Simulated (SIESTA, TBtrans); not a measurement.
# Green-function transport: 1,2-ethanedithiolate between adatoms on two Pt(111) faces, 3 x 3 cell, first of a series, part 4 of 4

Aim: the trend of the conductance over a series that starts from 1,2-ethanedithiolate between adatoms on two Pt(111) faces, 3 x 3 cell. The current runs along the third cell vector; the first and last atoms are layers of the leads.

SIESTA 5.4.2 and TBtrans 5.4.2; PBEsol, numerical atomic orbitals (SZP), PseudoDojo norm-conserving files converted to PSML; Green functions with half-infinite leads (the session's first sound run).

So far, conductance (G₀): step 4 (T(E) at 0 V, 82 atoms, case carbon atoms 2) 0.170; step 6 (88 atoms, case carbon atoms 4) 0.207; step 8 (94 atoms, case carbon atoms 6) 0.0181.

## (9) The junction at zero bias, 100 atoms, case carbon atoms 8

This step: PBEsol, numerical atomic orbitals (SZP), PseudoDojo norm-conserving files converted to PSML; periodic run of the junction (SIESTA 5.4.2).

System of this step: 1,8-octanedithiolate between adatoms on two Pt(111) faces, 3 x 3 cell. The cell holds 100 atoms: 74 Pt, 2 S, 16 H and 8 C. Its edges and angles: a = 8.422 Å, b = 8.422 Å, c = 34.904 Å, α = 90.0°, β = 90.0°, γ = 60.0°. Regions: left electrode layer, 27 atoms (27 Pt); scattering region, 46 atoms (20 Pt, 2 S, 16 H and 8 C); right electrode layer, 27 atoms (27 Pt). The structure's axis is c.

Changed here: carbon atoms 8.

DEV.fdf reads:

```
SystemLabel DEV
NumberOfAtoms 100
NumberOfSpecies 4
%block ChemicalSpeciesLabel
  1 78 Pt
  2 16 S
  3 1 H
  4 6 C
%endblock ChemicalSpeciesLabel
LatticeConstant 1.0 Ang
%block LatticeVectors
  8.421642 0.000000 0.000000
  4.210821 7.293356 0.000000
  0.000000 0.000000 34.903914
%endblock LatticeVectors
AtomicCoordinatesFormat Ang
%block AtomicCoordinatesAndAtomicSpecies
  0.000000 0.000000 1.146040 1
  1.403607 2.431119 1.146040 1
  2.807214 4.862237 1.146040 1
  2.807214 0.000000 1.146040 1
  4.210821 2.431119 1.146040 1
  5.614428 4.862237 1.146040 1
  5.614428 0.000000 1.146040 1
  7.018035 2.431119 1.146040 1
  8.421642 4.862237 1.146040 1
  1.403607 0.810373 3.438121 1
  2.807214 3.241491 3.438121 1
  4.210821 5.672610 3.438121 1
  4.210821 0.810373 3.438121 1
  5.614428 3.241491 3.438121 1
  7.018035 5.672610 3.438121 1
  7.018035 0.810373 3.438121 1
  8.421642 3.241491 3.438121 1
  9.825249 5.672610 3.438121 1
  2.807214 1.620746 5.730201 1
  4.210821 4.051864 5.730201 1
  5.614428 6.482983 5.730201 1
  5.614428 1.620746 5.730201 1
  7.018035 4.051864 5.730201 1
  8.421642 6.482983 5.730201 1
  8.421642 1.620746 5.730201 1
  9.825249 4.051864 5.730201 1
  11.228856 6.482983 5.730201 1
  4.210821 2.431119 7.793074 1
  2.557929 2.299848 9.458336 2
  3.232983 0.589957 10.999211 3
[... 64 atom lines left out ...]
  5.614428 1.620746 33.757874 1
  7.018035 4.051864 33.757874 1
  8.421642 6.482983 33.757874 1
  8.421642 1.620746 33.757874 1
  9.825249 4.051864 33.757874 1
  11.228856 6.482983 33.757874 1
%endblock AtomicCoordinatesAndAtomicSpecies
XC.Functional GGA
XC.Authors PBEsol
PAO.BasisSize SZP
PAO.EnergyShift 0.01 Ry
PAO.SplitNorm 0.15
Mesh.Cutoff 300 Ry
ElectronicTemperature 300 K
Spin non-polarized
MaxSCFIterations 200
SCF.MustConverge true
SCF.DM.Tolerance 0.0001
SCF.H.Tolerance 0.001 eV
SCF.Mixer.Method Pulay
SCF.Mixer.Weight 0.05
SCF.Mixer.History 10
WriteMullikenPop 1
%block kgrid.MonkhorstPack
  4 0 0 0.0
  0 4 0 0.0
  0 0 2 0.0
%endblock kgrid.MonkhorstPack
%block TS.Elecs
  Left
  Right
%endblock TS.Elecs
%block TS.Elec.Left
  HS ELEC.TSHS
  chemical-potential Left
  semi-inf-direction -A3
  electrode-position 1
  bulk false
  Eta 0.0001 eV
  Out-of-core true
  tbt.Out-of-core false
%endblock TS.Elec.Left
%block TS.Elec.Right
  HS ELEC.TSHS
  chemical-potential Right
  semi-inf-direction +A3
  electrode-position end -1
  bulk false
  Eta 0.0001 eV
  Out-of-core true
  tbt.Out-of-core false
%endblock TS.Elec.Right
%block TS.ChemPots
  Left
  Right
%endblock TS.ChemPots
%block TS.ChemPot.Left
  mu V/2
  contour.eq
    begin
      C-Left
      T-Left
    end
%endblock TS.ChemPot.Left
%block TS.Contour.C-Left
  part circle
  from -120.0 eV + V/2 to -10 kT + V/2
  points 40
  method g-legendre
%endblock TS.Contour.C-Left
%block TS.Contour.T-Left
  part tail
  from prev to inf
  points 10
  method g-fermi
%endblock TS.Contour.T-Left
%block TS.ChemPot.Right
  mu -V/2
  contour.eq
    begin
      C-Right
      T-Right
    end
%endblock TS.ChemPot.Right
%block TS.Contour.C-Right
  part circle
  from -120.0 eV - V/2 to -10 kT - V/2
  points 40
  method g-legendre
%endblock TS.Contour.C-Right
%block TS.Contour.T-Right
  part tail
  from prev to inf
  points 10
  method g-fermi
%endblock TS.Contour.T-Right
TS.Elecs.Neglect.Principal true
TS.Contours.Eq.Pole 2.5 eV
%block TS.Contours.nEq
  neq
%endblock TS.Contours.nEq
%block TS.Contour.nEq.neq
  part line
  from -|V|/2 - 5 kT to |V|/2 + 5 kT
  delta 0.02 eV
  method mid-rule
%endblock TS.Contour.nEq.neq
SaveElectrostaticPotential true
DM.UseSaveDM true
SolutionMethod diagon
TS.HS.Save true
```

Atom lines that are left out differ too.

Run with:

```bash
$ OMP_NUM_THREADS=1 mpirun -n 4 siesta DEV.fdf > s3.scf0.out
```

What it wrote:

```text
[...]
initatomlists: Number of atoms, orbitals, and projectors:    100  1116  2548
siesta: k-grid: Number of k-points = 23
Attempting to read DM from file... Failed...
InitMesh: MESH = 80 x 80 x 384 = 2457600
[...]
iscf     Eharris(eV)        E_KS(eV)     FreeEng(eV)     dDmax    Ef(eV) dHmax(eV)
[...]
scf:   31  -264918.412871  -264918.412865  -264918.768006  0.000052 -3.541227  0.002060
   scf:   32  -264918.412877  -264918.412871  -264918.768007  0.000067 -3.541194  0.001472
   scf:   33  -264918.412873  -264918.412872  -264918.768008  0.000024 -3.541157  0.001040
   scf:   34  -264918.412867  -264918.412870  -264918.768008  0.000019 -3.541091  0.000507
[...]
SCF Convergence by DM+H criterion
max |DM_out - DM_in|         :     0.0000185364
max |H_out - H_in|      (eV) :     0.0005065678
SCF cycle converged after 34 iterations
siesta:         Total = -264918.412870
siesta:         Fermi =      -3.541091
dhscf: Vacuum level (max, mean) =    1.686002    1.113453 eV
Job completed
```

Wall time 24 min (4 MPI ranks of Arm Neoverse V1, shared host); peak memory 1.6 GiB.

The largest force on an atom between the electrode layers is 2.7 eV/Å, so this geometry lies well off its minimum at this level.

## (10) Transmission at zero bias, 100 atoms, case carbon atoms 8

This step: PBEsol, numerical atomic orbitals (SZP), PseudoDojo norm-conserving files converted to PSML; Hamiltonian of the periodic cell between leads' self-energies (TBtrans 5.4.2).

TBT.fdf reads:

```
TS.Voltage 0 eV
TBT.HS DEV.TSHS
%block TBT.k
  4 0 0 0.0
  0 4 0 0.0
  0 0 1 0.0
%endblock TBT.k
%block TBT.Contour.line
  from -1.02 eV to 1.02 eV
  delta 0.04 eV
  method mid-rule
%endblock TBT.Contour.line
TBT.T.Bulk true
TBT.DOS.Gf true
TBT.T.Eig 3
TBT.Elecs.Eta 0.0001 eV
%include DEV.fdf
```

Run with:

```bash
$ OMP_NUM_THREADS=1 mpirun -n 4 tbtrans TBT.fdf > s3.tbt0.out
```

What it wrote:

```text
[set-up: chosen lines alone; mixer, timer, moment and ruler lines and repeats of a warning are left out throughout]
                           *  WELCOME TO TBtrans  *
reinit: Reading from file TBT.fdf
reinit: System Label: DEV
tbt: Number of transport k-points = 10
tbt: Electronic temperature (reference)             =  300.0000 K
tbt: No applied bias
tbt:           >> Electrodes <<
tbt: >> Left
tbt:   Chemical shift                               =    0.000000 eV
tbt:   Electronic temperature                       =  300.000000 K
[...]
tbt:   Electronic temperature                       =  300.000000 K
tbt:   Electrode self-energy imaginary Eta          =  0.1000E-03 eV
ts:              >> TBtrans contour <<
 Left principal cell is perfect!
 Right principal cell is perfect!
Region (46): [A]-device
  [ 28 -- 73 ]
  [ 1 -- 27 ]
  [ 28 -- 35 ]
  [ 74 -- 100 ]
  [ 55 -- 73 ]
Region (4): [TRI] device region
tbt: [memory] sum of electrode and sparse: 33.416 MB
tbt: Estimated file size of DEV.TBT.nc: 2.195 MB
[...]
Currents (ensure entire Fermi function window):
Left -> Right, V [V] / I [A]:  0.00000     V /  0.00000     A
Left -> Right, V [V] / P [W]:  0.00000     V /  0.00000     W
```

Elapsed: 9.5 min, on 4 MPI ranks; peak memory 0.43 GiB.

One spin. Table of transmission by energy, zero at the Fermi level:

| energy (eV) | transmission |
| --- | --- |
| -1.000 | 0.00205 |
| -0.920 | 0.00256 |
| -0.800 | 0.00413 |
| -0.720 | 0.00360 |
| -0.600 | 0.00745 |
| -0.520 | 0.0102 |
| -0.440 | 0.0169 |
| -0.320 | 0.0189 |
| -0.240 | 0.0198 |
| -0.160 | 0.0150 |
| -0.040 | 0.00654 |
| 0.000 | 0.00481 |
| 0.040 | 0.00354 |
| 0.160 | 0.00106 |
| 0.240 | 6.1e-4 |
| 0.320 | 1.8e-4 |
| 0.440 | 4.9e-5 |
| 0.520 | 4.1e-5 |
| 0.600 | 4.1e-5 |
| 0.720 | 2.8e-5 |
| 0.800 | 2.0e-5 |
| 0.920 | 1.5e-5 |
| 1.000 | 1.3e-5 |

The conductance is 0.00524 G0, 0.031 times that of the case carbon atoms 2. At the Fermi level one eigenchannel carries it, with T = 0.0048 (means over the transverse mesh). The thermopower is positive, since T(E) falls through the Fermi level.

## (11) Comparing the runs

The runs compared:

```
          case  conductance (G₀)
carbon atoms 2            0.1701
carbon atoms 4            0.2075
carbon atoms 6           0.01805
carbon atoms 8          0.005236
```

The runs together. Table of transmission by energy, zero at the Fermi level:

```
energy (eV)  carbon atoms 2  carbon atoms 4  carbon atoms 6  carbon atoms 8
     -1.000            1.06          0.0537         0.00417         0.00205
     -0.920           0.814          0.0586         0.00451         0.00256
     -0.800           0.615          0.0971         0.00613         0.00413
     -0.720           0.790          0.0795         0.00449         0.00360
     -0.680           0.727          0.0925         0.00408         0.00469
     -0.600           0.539           0.151         0.00444         0.00745
     -0.520           0.424           0.187         0.00425          0.0102
     -0.400           0.399           0.316         0.00608          0.0178
     -0.280           0.319           0.549         0.00939          0.0197
     -0.200           0.235           0.612          0.0153          0.0187
     -0.120           0.184           0.529          0.0199          0.0130
      0.000           0.166           0.188          0.0185         0.00481
      0.120           0.161          0.0810         0.00622         0.00155
      0.200           0.171          0.0435         0.00375          7.0e-4
      0.280           0.214          0.0229         0.00255          3.1e-4
      0.400          0.0878         0.00632         0.00127          7.7e-5
      0.520          0.0377         0.00296          9.7e-4          4.1e-5
      0.600          0.0594         0.00249         0.00133          4.1e-5
      0.680          0.0258         0.00195         0.00123          3.3e-5
      0.800         0.00991         0.00112          5.5e-4          2.0e-5
      0.920         0.00772          8.0e-4          4.2e-4          1.5e-5
      1.000         0.00675          6.9e-4          3.7e-4          1.3e-5
```

## (12) Trend over the series

This step: conductance over a series of junctions (SIESTA post-processed).

The members are gathered to read the trend.

The conductance by carbon atoms:

```csv
carbon atoms,"conductance (G0 = 2e²/h, a cell)"
2.00,0.170
4.00,0.207
6.00,0.0181
8.00,0.00524
```

## (13) Results

```
conductance, carbon atoms 2 : 0.170 G₀
conductance, carbon atoms 8 : 0.00524 G₀
```

The conductance goes from 0.170 to 0.00524 G0 as the number of carbon atoms goes from 2 to 8, not monotonically: its largest value, 0.207 G0, lies at 4 and its least, 0.00524 G0, at 8. Past the first member it decays as exp(−βx) with β = 0.920 per carbon atom, though the points scatter about that line. By hand from the second and last members: ln(0.207 / 0.00524) / (8 − 4) = 0.920. The geometry stands as built, unrelaxed; at zero bias the first case bears forces up to 2.8 eV/Å on atoms away from the electrode layers. Semilocal functionals misplace molecular levels, as a rule towards the Fermi level. The lower face lies in the electrode layer itself, so the junction's own Hamiltonian is kept there and the leads enter by their self-energies alone. The transverse mesh and the energy step were not refined, so the conductance is not shown to be converged. Spin-orbit coupling is left out. Of the session's 16 records, 6 are not shown: repeated electrode runs and relaxations, cycles of the same form as earlier ones, some side tests of settings, or summaries that rest on unsound runs.

[Logs are printed without paths, hosts, clocks, repeated set-up lines and the standing remarks that a program may print on its own settings, such as how far it seeks lower states.]

[Hosts, paths, dates, database ids (printed as entryN), source tags and the programs' standing remarks are cut or masked in the printed files.]

[The hand estimate by Mott's formula is printed only where it lies within 25 % of the full integral.]
